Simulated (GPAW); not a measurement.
# linear Fe chain, spacing 2.597 A: a ladder in all numerical settings together, part 2 of 2

Wanted: the cheapest choice of all numerical settings together that holds the magnetic results of linear Fe chain, spacing 2.597 A.

GPAW 26.7.0; LDA; plane waves with GPAW's PAW setups, scalar-relativistic.

So far, largest spin moment in the augmentation sphere (μB): step 2 (rung 1 (280 eV, mesh 1×1×4), start ferro +) 3.16; step 4 (rung 2 (380 eV, mesh 1×1×6), start ferro +) 3.14; step 5 (rung 2 (380 eV, mesh 1×1×3), start antiferro q=(0,0,1/2) +-) 3.06; step 6 (rung 3 (500 eV, mesh 1×1×10), start ferro +) 3.11; step 7 (rung 3 (500 eV, mesh 1×1×5), start antiferro q=(0,0,1/2) +-) 2.99.

## (8) Rung 4 (700 eV, mesh 1×1×12), start ferro +

order1.py

```python
import json
import numpy as np
from ase import Atoms
from ase.parallel import paropen, parprint
from gpaw import GPAW

atoms = Atoms(['Fe'],
    cell=[[12.0, 0.0, 0.0],
         [0.0, 12.0, 0.0],
         [0.0, 0.0, 2.597]],
    scaled_positions=[[0.5, 0.5, 0.0]],
    pbc=True,
    magmoms=[2.8])
atoms.calc = GPAW(mode={'name': 'pw', 'ecut': 700},
    xc='LDA',
    kpts={'size': (1, 1, 12), 'gamma': True},
    occupations={'name': 'fermi-dirac', 'width': 0.05},
    convergence={'density': 1e-05, 'energy': 1e-05},
    maxiter=200,
    symmetry={'tolerance': 1e-4},
    txt='order1.txt')
e = atoms.get_potential_energy(force_consistent=True)
res = {'free_energy': e, 'energy_sigma0': atoms.get_potential_energy(), 'fermi_energy': atoms.calc.get_fermi_level()}
res['moments'] = atoms.get_magnetic_moments().tolist()
res['total'] = atoms.get_magnetic_moment()
parprint('site moments (muB):', np.round(res['moments'], 3))
parprint(f"total moment: {res['total']:.3f} muB")
parprint(f'free energy: {e:.6f} eV')
atoms.calc.write('order1.gpw')
with paropen('results.json', 'w') as f:
    json.dump(res, f)
```

The run is started by

```bash
$ OMP_NUM_THREADS=1 python3 order1.py > order1.log
```

Numbers of over 12 decimals in the logs are rounded to 6 here.

What it wrote:

```text
site moments (muB): [3.103]
total moment: 3.500 muB
free energy: -5.696664 eV

--- order1.txt ---
Input parameters:
  mode=PW(ecut=700),
  convergence={'density': 1e-05, 'energy': 1e-05},
  kpts=MonkhorstPack(size=(1, 1, 12), gamma=True),
  maxiter=200,
  occupations=Occupations(name='fermi-dirac', width=0.05),
  symmetry=Symmetry(tolerance=0.0001),
  xc=XC(name='LDA')

Diagonalizing LCAO Hamiltonian
[...]
|          3 |        -6.026 |     1.000 |        -3.687 |     0.630 |
|          4 |        -5.358 |     1.000 |        -2.519 |     0.000 |
|          5 |        -5.358 |     1.000 |        -2.519 |     0.000 |
|          6 |        -2.260 |     0.000 |        -1.826 |     0.000 |
|          7 |        -2.260 |     0.000 |        -1.826 |     0.000 |
|          8 |         0.116 |     0.000 |         0.186 |     0.000 |

No gap
No difference between direct/indirect transitions


[key lines of the parts left out:]
Free energy:      -5.696664
Converged in 20 steps
dipole moment: (-0.000060, -0.000060, -6.299873)  # |e|*Ang
Fermi level: -3.660
```

It took 30 s on 1 MPI rank of Intel Xeon 6975P-C (Granite Rapids), shared host; peak memory 0.39 GiB.

This step gave:

```
magnetization  : 3.500 μB
final state    : ferromagnetic
largest moment : 3.103 μB
```

The largest moment moves by -0.01 μB from rung 3, at 2.1 times its CPU time.

## (9) Rung 4 (700 eV, mesh 1×1×6), start antiferro q=(0,0,1/2) +-

order2.py

```python
import json
import numpy as np
from ase import Atoms
from ase.parallel import paropen, parprint
from gpaw import GPAW

atoms = Atoms(['Fe', 'Fe'],
    cell=[[12.0, 0.0, 0.0],
         [0.0, 12.0, 0.0],
         [0.0, 0.0, 5.194]],
    scaled_positions=[[0.5, 0.5, 0.0],
         [0.5, 0.5, 0.5]],
    pbc=True,
    magmoms=[2.8, -2.8])
atoms.calc = GPAW(mode={'name': 'pw', 'ecut': 700},
    xc='LDA',
    kpts={'size': (1, 1, 6), 'gamma': True},
    occupations={'name': 'fermi-dirac', 'width': 0.05},
    convergence={'density': 1e-05, 'energy': 1e-05},
    maxiter=200,
    symmetry={'tolerance': 1e-4},
    txt='order2.txt')
e = atoms.get_potential_energy(force_consistent=True)
res = {'free_energy': e, 'energy_sigma0': atoms.get_potential_energy(), 'fermi_energy': atoms.calc.get_fermi_level()}
res['moments'] = atoms.get_magnetic_moments().tolist()
res['total'] = atoms.get_magnetic_moment()
parprint('site moments (muB):', np.round(res['moments'], 3))
parprint(f"total moment: {res['total']:.3f} muB")
parprint(f'free energy: {e:.6f} eV')
atoms.calc.write('order2.gpw')
with paropen('results.json', 'w') as f:
    json.dump(res, f)
```

The run is started by

```bash
$ OMP_NUM_THREADS=1 python3 order2.py > order2.log
```

What it wrote:

```text
site moments (muB): [ 3.072 -3.072]
total moment: -0.000 muB
free energy: -10.738848 eV

--- order2.txt ---
Input parameters:
  mode=PW(ecut=700),
  convergence={'density': 1e-05, 'energy': 1e-05},
  kpts=MonkhorstPack(size=(1, 1, 6), gamma=True),
  maxiter=200,
  occupations=Occupations(name='fermi-dirac', width=0.05),
  symmetry=Symmetry(tolerance=0.0001),
  xc=XC(name='LDA')

Diagonalizing LCAO Hamiltonian
[...]
|          3 |        -6.316 |     1.000 |        -6.316 |     1.000 |
|          4 |        -6.316 |     1.000 |        -6.316 |     1.000 |
[...]
|         10 |        -3.324 |     0.001 |        -3.324 |     0.001 |
|         11 |        -2.020 |     0.000 |        -2.020 |     0.000 |
|         12 |        -2.020 |     0.000 |        -2.020 |     0.000 |
|         13 |        -1.244 |     0.000 |        -1.244 |     0.000 |

No gap
No difference between direct/indirect transitions


[key lines of the parts left out:]
Free energy:     -10.738848
Converged in 43 steps
dipole moment: (-0.000120, -0.000120, -12.652782)  # |e|*Ang
Fermi level: -3.661
```

Wall time 1.8 min (1 MPI rank); peak memory 0.67 GiB.

Numbers from this step:

* magnetization: 0 μB
* final state: antiferromagnetic
* largest moment: 3.072 μB

This start lies +327.2 meV a seeded atom from the first, a change of +66.1 meV since rung 3; its largest moment is 3.07 μB.

## (10) The rungs together

Ladder, by row:

```
rung  cutoff (eV)    mesh  smearing (eV)  state from the first start  state from the second start  second less first (meV a seeded atom)  moment, first (μB)  moment, second (μB)  CPU time (s)
   1          280   1x1x4            0.2               ferromagnetic            antiferromagnetic                                  109.5               3.158                3.043         15.35
   2          380   1x1x6           0.15               ferromagnetic            antiferromagnetic                                  269.7               3.142                3.059         25.12
   3          500  1x1x10            0.1               ferromagnetic            antiferromagnetic                                  261.2               3.109                2.991         51.64
   4          700  1x1x12           0.05               ferromagnetic            antiferromagnetic                                  327.2               3.103                3.072         141.1
```

## (11) Summary of results

```json
{"range of the moment in the table, first start": "3.10 to 3.16 μB", "range of CPU time": "15 s to 2.4 min", "range of the energy difference": "110 to 327 meV a seeded atom"}
```

What this shows: Only the last rung can serve as the reference, and the rung before it is still 66 meV away, so convergence is not shown. The first start ends lower on every rung of the table; whether functional and cell give the true order is another question.

[Logs and program files are shortened in this print: banners, set-up blocks, solver, clock and traceback lines can be left out without a mark of their own.]

[Logs are printed without paths, hosts, clocks, repeated set-up lines and the standing remarks that a program may print on its own settings, such as how far it seeks lower states.]

[Hosts, paths, dates, database ids (printed as entryN), source tags and the programs' standing remarks are cut or masked in the printed files.]

[Where a cell is said to come from a database of computed structures, the database is the Materials Project.]
